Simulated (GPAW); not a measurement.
# puckered GeSe monolayer: dipole along the normal against field, fitted and tested on a withheld row

System: puckered GeSe monolayer, 2 Ge and 2 Se in the cell. Cell as run: a = 4.254, b = 3.978, c = 16.611 Å, angles 90.0, 90.0, 90.0°, 4 atoms. From the study “Screening of a field by puckered GeSe monolayer”.

Method: GPAW, PAW setups; layer in a repeated cell with vacuum, relaxation of atoms and in-plane cell; induced dipole against applied field (GPAW 26.7.0). Settings shared by all rows: cutoff 400 eV. The levels nearest the Fermi level on the mesh lie 1.25 eV apart, so the slab is gapped there: the smearing puts the Fermi level inside the gap, and from either face the ionisation energy is the work function plus 0.61 eV. Both are Kohn-Sham levels on the mesh, and semilocal gaps are too small, so the affinity tends to come out too large and the ionisation energy too small. The layer's cell and atoms come from the relaxation; spin-orbit coupling and temperature are left out.

Results; the value marked ? is withheld:

```csv
field (V/Å),dipole along the normal (e·Å)
-0.2,?
-0.1,-0.0476
-0.05,-0.0238
0,0.0011
0.05,0.0238
0.1,0.0476
0.2,0.0951
0.3,0.1428
```

Q: What dipole along the normal should the row at field = -0.2 V/Å hold? Fit a suitable law to the other rows.

**Law.** In a weak field the induced dipole is proportional to the field, so the points should lie on a straight line whose intercept is the permanent dipole. In symbols, p = c0 + c1 F, with dipole along the normal in e·Å.

**Fit.** Least squares on 7 rows: the means are 0.0714286 for F and 0.0341429 for the value; the sums about the means are Sxx = 0.119286 and Sxy = 0.0566886. So c1 = Sxy/Sxx = 0.475234 and c0 = 0.0341429 − c1 × 0.0714286 = 1.9760e-4.

```csv
field (V/Å),computed,fit,computed − fit
-0.1,-0.0476,-0.04733,-0.00027
-0.05,-0.0238,-0.02356,-0.00024
0,0.0011,0.00020,0.00090
0.05,0.0238,0.02396,-0.00016
0.1,0.0476,0.04772,-0.00012
0.2,0.0951,0.09524,-0.00014
0.3,0.1428,0.14277,0.00003
```

The slope, 0.475 e Å²/V, is the response of the cell; times 14.40 eV Å it is a polarisability volume α of 6.84 Å³. Over the cell's area of 16.92 Å², 4πα/A = 5.08 Å, which in a slab model is d (1 − 1/ε).

**Prediction.** At field = -0.2 V/Å the law predicts -0.09485 e·Å. The computed value is -0.0952 e·Å, 0.00035 below the prediction (0.4 % of it). The row lies beyond the fitted rows, so this is an extrapolation. The miss is about equal to the rms residual of the fit, 0.00038.

Wall times in the study that this comes from, which may hold more runs than are used here (GPAW, whole script, PBE, GeSe, 4 atoms, k-mesh 7×7, cutoff 400 eV): 8 runs, 25 to 38 s each, on 1 thread of Arm Neoverse V1, shared host.

[Logs are printed without paths, hosts, clocks, repeated set-up lines and the standing remarks that a program may print on its own settings, such as how far it seeks lower states.]

[Hosts, paths, dates, database ids (printed as entryN), source tags and the programs' standing remarks are cut or masked in the printed files.]
